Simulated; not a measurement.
The electronic bands computed for armchair MoS2 nanoribbon (N = 9, bare edges).

Level of theory: DFT PBE, plane waves, PAW; bands of a perfect wire. Settings: cutoff 420 eV, 1×1×15 k-mesh, Fermi-Dirac occupations, smearing width 0.05 eV, PAW set soft 2. The program's warnings: xc potential rough in thin density.

The electronic bands at the labelled points (eV, zero at the Fermi level; v1 is the highest filled band, c1 the lowest empty one):

```csv
point,v4,v3,v2,v1,c1,c2,c3,c4
Γ,-0.57,-0.57,-0.32,-0.22,0.27,0.32,0.33,0.33
halfway,-0.55,-0.51,-0.41,-0.37,0.33,0.34,0.52,0.55
Z,-0.52,-0.50,-0.42,-0.41,0.35,0.38,0.79,0.83
```

Question: What does this show?

The path shows a direct gap of 0.49 eV (valence top at Γ, conduction bottom at Γ). The 234 valence electrons fill 117 bands exactly, which allows a gap.

The run (SCF, bands and DOS, PBE, MoS2, 27 atoms, k-mesh 1×1×15, cutoff 420 eV) took 4.1 min on 4 threads of Intel Xeon Platinum 8259CL at 2.50GHz (Skylake/Cascade Lake), shared host.

[Logs are printed without paths, hosts, clocks, repeated set-up lines and the standing remarks that a program may print on its own settings, such as how far it seeks lower states.]

[Hosts, paths, dates, database ids (printed as entryN), source tags and the programs' standing remarks are cut or masked in the printed files.]
